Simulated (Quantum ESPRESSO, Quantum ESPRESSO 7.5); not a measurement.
# Fe(100), 5 layers: parallel layout and speed

Which layout of ranks, pools and threads suits Fe(100), 5 layers? The physics should not care; the clock does.

Main program and level: Quantum ESPRESSO 7.5; plane-wave DFT, PBE, SSSP efficiency pseudopotentials.

### Step 1. Starting point

The cell holds 5 atoms: 5 Fe. Its edges and angles: a = 2.870 Å, b = 2.870 Å, c = 21.740 Å, α = 90.0°, β = 90.0°, γ = 90.0°. It derives from Fe. Vacuum lies along c.

### Step 2. Ground state: 4 ranks, 4 pools, 1 thread a rank

The first run is the reference of the series.

File c0.in:

```
&control
  prefix = 'c0'
  outdir = './out'
  pseudo_dir = './pseudo'
  calculation = 'scf'
  tprnfor = .true.
/
&system
  ibrav = 0
  nat = 5
  ntyp = 1
  ecutwfc = 45
  ecutrho = 360
  occupations = 'smearing'
  smearing = 'mv'
  degauss = 0.02
  assume_isolated = 'esm'
  esm_bc = 'bc1'
  nspin = 2
  starting_magnetization(1) = 0.42
/
&electrons
  conv_thr = 1e-07
  mixing_beta = 0.4
  electron_maxstep = 120
  mixing_mode = 'local-TF'
/
ATOMIC_SPECIES
  Fe  55.8450  Fe.pbe-spn-kjpaw_psl.0.2.1.UPF
CELL_PARAMETERS angstrom
  2.87000000000000 0.00000000000000 0.00000000000000
  0.00000000000000 2.87000000000000 0.00000000000000
  0.00000000000000 0.00000000000000 21.74000000000000
ATOMIC_POSITIONS crystal
  Fe  0.000000000000 0.000000000000 -0.132014719411
  Fe  0.500000000000 0.500000000000 -0.066007359706
  Fe  0.000000000000 0.000000000000 0.000000000000
  Fe  0.500000000000 0.500000000000 0.066007359706
  Fe  0.000000000000 0.000000000000 0.132014719411
K_POINTS automatic
  8 8 1 0 0 0
```

Launch:

```
> OMP_NUM_THREADS=1 mpirun -n 4 pw.x -nk 4 -in c0.in > c0.out
```

What it wrote:

```text
Program PWSCF v.7.5 starts
[citation notice left out]

     Parallel version (MPI & OpenMP), running on       4 processor cores
     Number of MPI processes:                 4
     Threads/MPI process:                     1

     MPI processes distributed on     1 nodes
[...]
Current dimensions of program PWSCF are:
     Max number of different atomic species (ntypx) = 10
     Max number of k-points (npk) =  40000
     Max angular momentum in pseudopotentials (lmaxx) =  4
     file Fe.pbe-spn-kjpaw_psl.0.2.1.UPF: wavefunction(s)  3D renormalized
     Message from routine setup:
     using ibrav=0 with symmetry is DISCOURAGED, use correct ibrav instead

     K-points division:     npool     =       4
     Subspace diagonalization in iterative solution of the eigenvalue problem:
     a serial algorithm will be used

     G-vector sticks info
     --------------------
     sticks:   dense  smooth     PW     G-vecs:    dense   smooth      PW
     Sum         845     421    137               139541    49387    8787

     Using Slab Decomposition

     bravais-lattice index     =            0
     lattice parameter (alat)  =       5.4235  a.u.
     unit-cell volume          =    1208.4256 (a.u.)^3
     number of atoms/cell      =            5
     number of atomic types    =            1
     number of electrons       =        80.00
     number of Kohn-Sham states=           48
     kinetic-energy cutoff     =      45.0000  Ry
     charge density cutoff     =     360.0000  Ry
     scf convergence threshold =      1.0E-07
     mixing beta               =       0.4000
     number of iterations used =            8  local-TF  mixing
     Exchange-correlation= SLA  PW   PBX  PBC
                           (   1   4   3   4   0   0   0)

     Effective Screening Medium Method
     =================================
     Boundary Conditions: Vacuum-Slab-Vacuum
     total charge in unit cell        =   0.0000
     grid points for fit at edges     =        4

     celldm(1)=   5.423514  celldm(2)=   0.000000  celldm(3)=   0.000000
     celldm(4)=   0.000000  celldm(5)=   0.000000  celldm(6)=   0.000000

     crystal axes: (cart. coord. in units of alat)
               a(1) = (   1.000000   0.000000   0.000000 )
               a(2) = (   0.000000   1.000000   0.000000 )
               a(3) = (   0.000000   0.000000   7.574913 )

     reciprocal axes: (cart. coord. in units 2 pi/alat)
               b(1) = (  1.000000  0.000000  0.000000 )
               b(2) = (  0.000000  1.000000  0.000000 )
               b(3) = (  0.000000  0.000000  0.132015 )

     PseudoPot. # 1 for Fe read from file:
     ./pseudo/Fe.pbe-spn-kjpaw_psl.0.2.1.UPF
     Pseudo is Projector augmented-wave + core cor, Zval = 16.0
     Generated using "atomic" code by A. Dal Corso  v.5.0.99 svn rev. 10869
     Shape of augmentation charge: PSQ
     Using radial grid of 1191 points,  6 beta functions with:
                l(1) =   0
                l(2) =   0
                l(3) =   1
                l(4) =   1
                l(5) =   2
                l(6) =   2
     Q(r) pseudized with 0 coefficients

     atomic species   valence    mass     pseudopotential
     Fe               16.00    55.84500     Fe( 1.00)

     Starting magnetic structure
     atomic species   magnetization
     Fe              0.420

     16 Sym. Ops., with inversion, found

   Cartesian axes

     site n.     atom                  positions (alat units)
         1        Fe     tau(   1) = (   0.0000000   0.0000000  -1.0000000  )
         2        Fe     tau(   2) = (   0.5000000   0.5000000  -0.5000000  )
         3        Fe     tau(   3) = (   0.0000000   0.0000000   0.0000000  )
         4        Fe     tau(   4) = (   0.5000000   0.5000000   0.5000000  )
         5        Fe     tau(   5) = (   0.0000000   0.0000000   1.0000000  )

     number of k points=    15  Marzari-Vanderbilt smearing, width (Ry)=  0.0200
                       cart. coord. in units 2pi/alat
        k(    1) = (   0.0000000   0.0000000   0.0000000), wk =   0.0156250
        k(    2) = (   0.0000000   0.1250000   0.0000000), wk =   0.0625000
        k(    3) = (   0.0000000   0.2500000   0.0000000), wk =   0.0625000
        k(    4) = (   0.0000000   0.3750000   0.0000000), wk =   0.0625000
        k(    5) = (   0.0000000  -0.5000000   0.0000000), wk =   0.0312500
        k(    6) = (   0.1250000   0.1250000   0.0000000), wk =   0.0625000
        k(    7) = (   0.1250000   0.2500000   0.0000000), wk =   0.1250000
        k(    8) = (   0.1250000   0.3750000   0.0000000), wk =   0.1250000
        k(    9) = (   0.1250000  -0.5000000   0.0000000), wk =   0.0625000
        k(   10) = (   0.2500000   0.2500000   0.0000000), wk =   0.0625000
[...]
k(   15) = (  -0.5000000  -0.5000000   0.0000000), wk =   0.0156250

     Dense  grid:   139541 G-vectors     FFT dimensions: (  36,  36, 250)

     Smooth grid:    49387 G-vectors     FFT dimensions: (  24,  24, 180)

     Estimated max dynamical RAM per process >     293.21 MB

     Estimated total dynamical RAM >     968.43 MB

     Check: negative core charge=   -0.000057
     Generating pointlists ...
     new r_m :   0.3572 (alat units)  1.9375 (a.u.) for type    1

     Initial potential from superposition of free atoms

     starting charge      79.9978, renormalised to      80.0000

     negative rho (up, down):  6.541E-04 2.672E-04
     Starting wfcs are   65 randomized atomic wfcs
     Checking if some PAW data can be deallocated...

     total cpu time spent up to now is        2.9 secs

     per-process dynamical memory:   139.9 Mb

     Self-consistent Calculation

     iteration #  1     ecut=    45.00 Ry     beta= 0.40
     Davidson diagonalization with overlap
     ethr =  1.00E-02,  avg # of iterations =  1.9

     negative rho (up, down):  4.893E-06 4.031E-04

     total cpu time spent up to now is        7.2 secs

     total energy              =   -1645.27221080 Ry
     estimated scf accuracy    <       4.80609263 Ry

     total magnetization       =    15.71 Bohr mag/cell
     absolute magnetization    =    15.84 Bohr mag/cell

     iteration #  2     ecut=    45.00 Ry     beta= 0.40
[...]
negative rho (up, down):  7.868E-05 1.400E-03

[...]
total energy              =   -1645.75472072 Ry
     estimated scf accuracy    <       1.33739576 Ry

     total magnetization       =    15.23 Bohr mag/cell
     absolute magnetization    =    15.45 Bohr mag/cell

[...]
total magnetization       =    13.45 Bohr mag/cell
     absolute magnetization    =    14.05 Bohr mag/cell

     iteration # 21     ecut=    45.00 Ry     beta= 0.40
[...]
negative rho (up, down):  4.475E-04 3.369E-03

[...]
total energy              =   -1646.03806963 Ry
     estimated scf accuracy    <       0.00000805 Ry

     total magnetization       =    13.45 Bohr mag/cell
     absolute magnetization    =    14.05 Bohr mag/cell

     iteration # 22     ecut=    45.00 Ry     beta= 0.40
[...]
c_bands:  1 eigenvalues not converged
[...]
negative rho (up, down):  4.468E-04 3.343E-03

[...]
total energy              =   -1646.03798722 Ry
     estimated scf accuracy    <       0.00000585 Ry

     total magnetization       =    13.45 Bohr mag/cell
     absolute magnetization    =    14.05 Bohr mag/cell

     iteration # 23     ecut=    45.00 Ry     beta= 0.40
[...]
negative rho (up, down):  4.476E-04 3.340E-03

[...]
total energy              =   -1646.03791831 Ry
     estimated scf accuracy    <       0.00000175 Ry

     total magnetization       =    13.45 Bohr mag/cell
     absolute magnetization    =    14.05 Bohr mag/cell

     iteration # 24     ecut=    45.00 Ry     beta= 0.40
[...]
negative rho (up, down):  4.376E-04 3.331E-03

[...]
total energy              =   -1646.03791933 Ry
     estimated scf accuracy    <       0.00000050 Ry

     total magnetization       =    13.45 Bohr mag/cell
     absolute magnetization    =    14.04 Bohr mag/cell

     iteration # 25     ecut=    45.00 Ry     beta= 0.40
[...]
negative rho (up, down):  4.406E-04 3.335E-03

[...]
total energy              =   -1646.03792136 Ry
     estimated scf accuracy    <       0.00000023 Ry

     total magnetization       =    13.45 Bohr mag/cell
     absolute magnetization    =    14.04 Bohr mag/cell

     iteration # 26     ecut=    45.00 Ry     beta= 0.40
[...]
c_bands:  1 eigenvalues not converged
[...]
negative rho (up, down):  4.529E-04 3.346E-03

[...]
total energy              =   -1646.03789084 Ry
     estimated scf accuracy    <       0.00000011 Ry

     total magnetization       =    13.44 Bohr mag/cell
     absolute magnetization    =    14.04 Bohr mag/cell

     iteration # 27     ecut=    45.00 Ry     beta= 0.40
[...]
negative rho (up, down):  4.625E-04 3.367E-03

     Magnetic moment per site  (integrated on atomic sphere of radius R)
     atom   1 (R=0.357)  charge= 14.2711  magn=  2.9677
     atom   2 (R=0.357)  charge= 14.4440  magn=  2.4359
     atom   3 (R=0.357)  charge= 14.4350  magn=  2.5431
     atom   4 (R=0.357)  charge= 14.4440  magn=  2.4359
     atom   5 (R=0.357)  charge= 14.2711  magn=  2.9677

[...]
End of self-consistent calculation

 ------ SPIN UP ------------

          k = 0.0000 0.0000 0.0000 (  6123 PWs)   bands (ev):

   -92.7062 -92.7061 -92.1171 -91.9792 -91.9691 -58.8458 -58.8456 -58.6520
   -58.6520 -58.6504 -58.6504 -58.1704 -58.1529 -58.1529 -57.9959 -57.9959
   -57.9708 -57.9401 -57.9401 -57.9001 -11.8166 -10.3389  -8.6530  -8.5455
    -8.5073  -8.1665  -8.0309  -7.2011  -6.4821  -6.4821  -6.4645  -6.4645
    -6.2938  -6.2059  -6.1035  -6.1035  -6.0432  -5.9805  -5.8812  -5.5270
    -5.4229  -5.3120  -5.3120  -4.9139  -4.7927  -4.4227  -4.4227  -4.2511

          k = 0.0000 0.1250 0.0000 (  6151 PWs)   bands (ev):

   -92.7054 -92.7054 -92.1149 -91.9789 -91.9703 -58.8465 -58.8448 -58.6607
   -58.6595 -58.6512 -58.6507 -58.1759 -58.1638 -58.1464 -57.9986 -57.9968
   -57.9816 -57.9496 -57.9326 -57.9004 -11.5114 -10.0765  -8.5070  -8.4399
    -8.3597  -8.1118  -7.8905  -7.1722  -6.6484  -6.5919  -6.5736  -6.5000
    -6.4557  -6.4396  -6.2579  -5.9034  -5.8352  -5.8085  -5.7786  -5.6086
    -5.4055  -5.3433  -5.0358  -4.9475  -4.9187  -4.6486  -4.2964  -4.2642

          k = 0.0000 0.2500 0.0000 (  6154 PWs)   bands (ev):

   -92.7036 -92.7035 -92.1093 -91.9777 -91.9734 -58.8464 -58.8456 -58.6797
   -58.6794 -58.6484 -58.6478 -58.1912 -58.1881 -58.1310 -58.0090 -57.9987
   -57.9870 -57.9663 -57.9135 -57.9043 -10.6465  -9.4150  -8.3569  -8.2056
    -8.1415  -7.9785  -7.3826  -6.8930  -6.8835  -6.7719  -6.7401  -6.7041
    -6.5103  -6.4932  -6.3821  -5.9475  -5.7569  -5.6902  -5.6111  -5.4108
    -5.3570  -5.2656  -5.1074  -4.9781  -4.8660  -4.8262  -4.2250  -4.1210

          k = 0.0000 0.3750 0.0000 (  6190 PWs)   bands (ev):

   -92.7018 -92.7017 -92.1033 -91.9768 -91.9766 -58.8479 -58.8463 -58.7020
   -58.7017 -58.6452 -58.6446 -58.2119 -58.2116 -58.1091 -58.0372 -57.9998
   -57.9892 -57.9694 -57.9169 -57.8965  -9.4630  -8.8865  -8.4155  -8.1174
    -8.0655  -7.5100  -7.1649  -7.0822  -6.9060  -6.8114  -6.7424  -6.6227
    -6.5881  -6.0634  -6.0304  -5.9702  -5.8265  -5.7472  -5.4957  -5.3722
    -5.3036  -5.1782  -5.0158  -4.7716  -4.7204  -4.2317  -4.0822  -4.0771

          k = 0.0000-0.5000 0.0000 (  6168 PWs)   bands (ev):

   -92.7010 -92.7009 -92.1007 -91.9783 -91.9760 -58.8481 -58.8456 -58.7098
   -58.7079 -58.6442 -58.6424 -58.2192 -58.2177 -58.0961 -58.0497 -58.0030
   -57.9993 -57.9491 -57.9314 -57.8893  -8.7874  -8.6566  -8.5848  -8.1092
    -8.0395  -7.2614  -7.1654  -7.0959  -6.9547  -6.8120  -6.7234  -6.6957
    -6.5487  -6.1417  -6.0961  -5.7190  -5.7175  -5.6064  -5.6060  -5.2511
    -5.2487  -5.0153  -4.6636  -4.0818  -4.0194  -3.9638  -3.8186  -3.7931

          k = 0.1250 0.1250 0.0000 (  6140 PWs)   bands (ev):

   -92.7047 -92.7046 -92.1128 -91.9783 -91.9713 -58.8456 -58.8456 -58.6590
   -58.6590 -58.6588 -58.6583 -58.1796 -58.1645 -58.1537 -58.0016 -57.9951
   -57.9914 -57.9410 -57.9313 -57.9013 -11.2088  -9.8078  -8.3282  -8.3020
    -8.2408  -7.9144  -7.8886  -7.2242  -6.8092  -6.7642  -6.6259  -6.5619
    -6.5361  -6.4274  -6.3361  -6.0950  -5.7366  -5.7319  -5.6537  -5.6465
    -5.3229  -5.2083  -5.0906  -5.0742  -4.7943  -4.4857  -4.3884  -4.3848

[...]
the Fermi energy is    -3.9435 ev

!    total energy              =   -1646.03791037 Ry
     total all-electron energy =    -12727.520588 Ry
     estimated scf accuracy    <       0.00000005 Ry
     smearing contrib. (-TS)   =       0.00142455 Ry
     internal energy E=F+TS    =   -1646.03933491 Ry

     The total energy is F=E-TS. E is the sum of the following terms:
     one-electron contribution =   11647.31800341 Ry
     hartree contribution      =   -5836.30376234 Ry
     xc contribution           =    -174.02085954 Ry
     ewald contribution        =   -6902.32225069 Ry
     one-center paw contrib.   =    -380.71046576 Ry

     total magnetization       =    13.44 Bohr mag/cell
     absolute magnetization    =    14.04 Bohr mag/cell

     convergence has been achieved in  27 iterations

     negative rho (up, down):  4.625E-04 3.367E-03

     Forces acting on atoms (cartesian axes, Ry/au):

     atom    1 type  1   force =     0.00000000    0.00000000    0.01029759
     atom    2 type  1   force =     0.00000000    0.00000000   -0.01774456
     atom    3 type  1   force =     0.00000000    0.00000000    0.00000000
     atom    4 type  1   force =     0.00000000    0.00000000    0.01774456
     atom    5 type  1   force =     0.00000000    0.00000000   -0.01029759

     Total force =     0.029014     Total SCF correction =     0.000893

[...]
=------------------------------------------------------------------------------=
   JOB DONE.
=------------------------------------------------------------------------------=
[...]
```

Wall time 2.7 min (4 MPI ranks of Arm Neoverse V2, shared host); peak memory 1.1 GiB.

Read from the output:

| Quantity | Value |
| --- | --- |
| free energy | -22395.4867 eV |
| Fermi energy | -3.943 eV |
| magnetization | 13.44 μB |
| absolute magnetization | 14.04 μB |
| site moments | 2.968, 2.436, 2.543, 2.436, 2.968 μB |
| vacuum line at the lower end of the cell, over the Fermi level | 3.943 eV |
| vacuum line at the upper end of the cell, over the Fermi level | 3.943 eV |

Electrostatic potential energy of an electron; zero at the Fermi level. Potential energy, planar mean against z:

| z (Å) | potential energy, planar mean (eV) |
| --- | --- |
| -10 | 3.94 |
| -9 | 3.94 |
| -8 | 3.94 |
| -7 | 3.94 |
| -6 | 3.92 |
| -5 | 3.70 |
| -4 | 1.72 |
| -3 | -4.88 |
| -2 | -5.12 |
| -1 | -5.15 |
| 0 | -4.81 |
| 1 | -5.15 |
| 2 | -5.12 |
| 3 | -4.88 |
| 4 | 1.72 |
| 5 | 3.70 |
| 6 | 3.92 |
| 7 | 3.94 |
| 8 | 3.94 |
| 9 | 3.94 |
| 10 | 3.94 |

The program's own clock; routines nest. Time by routine:

| routine | wall time (s) | calls |
| --- | --- | --- |
| PWSCF | 160.5 | 1 |
| electrons | 156.7 | 1 |
| c_bands | 109.3 | 27 |
| cegterg | 101.1 | 216 |
| h_psi | 60.83 | 1791 |
| fftw | 49.05 | 75096 |
| vloc_psi | 46.98 | 1791 |
| sum_band | 15.67 | 27 |
| PAW_pot | 14.82 | 28 |
| calbec | 9.11 | 2039 |
| mix_rho | 7.26 | 27 |
| h_psi:calbec | 6.82 | 1791 |
| add_vuspsi | 6.8 | 1791 |
| s_psi | 6.75 | 1791 |

The vacuum levels are read from the outermost 0.7 Å of the cell on either side.

The run needed 27 iterations to bring the estimated error under 1e-07 Ry; the largest force on any atom, held or free, is 0.46 eV/Å. The cell keeps a moment of 13.4 μB.

Inside the slab this potential holds the local part of the pseudopotentials, which can be repulsive at the nuclei; only its value in the vacuum has a meaning of its own.

(Continued in part 2 of 5.)

[Logs are printed without paths, hosts, clocks, repeated set-up lines and the standing remarks that a program may print on its own settings, such as how far it seeks lower states.]

[Hosts, paths, dates, database ids (printed as entryN), source tags and the programs' standing remarks are cut or masked in the printed files.]

[Maps of the electrostatic potential energy from the unnamed code leave out the sawtooth potential of an applied field or a dipole correction, so their vacuum need not be flat; planar profiles and work functions include it.]
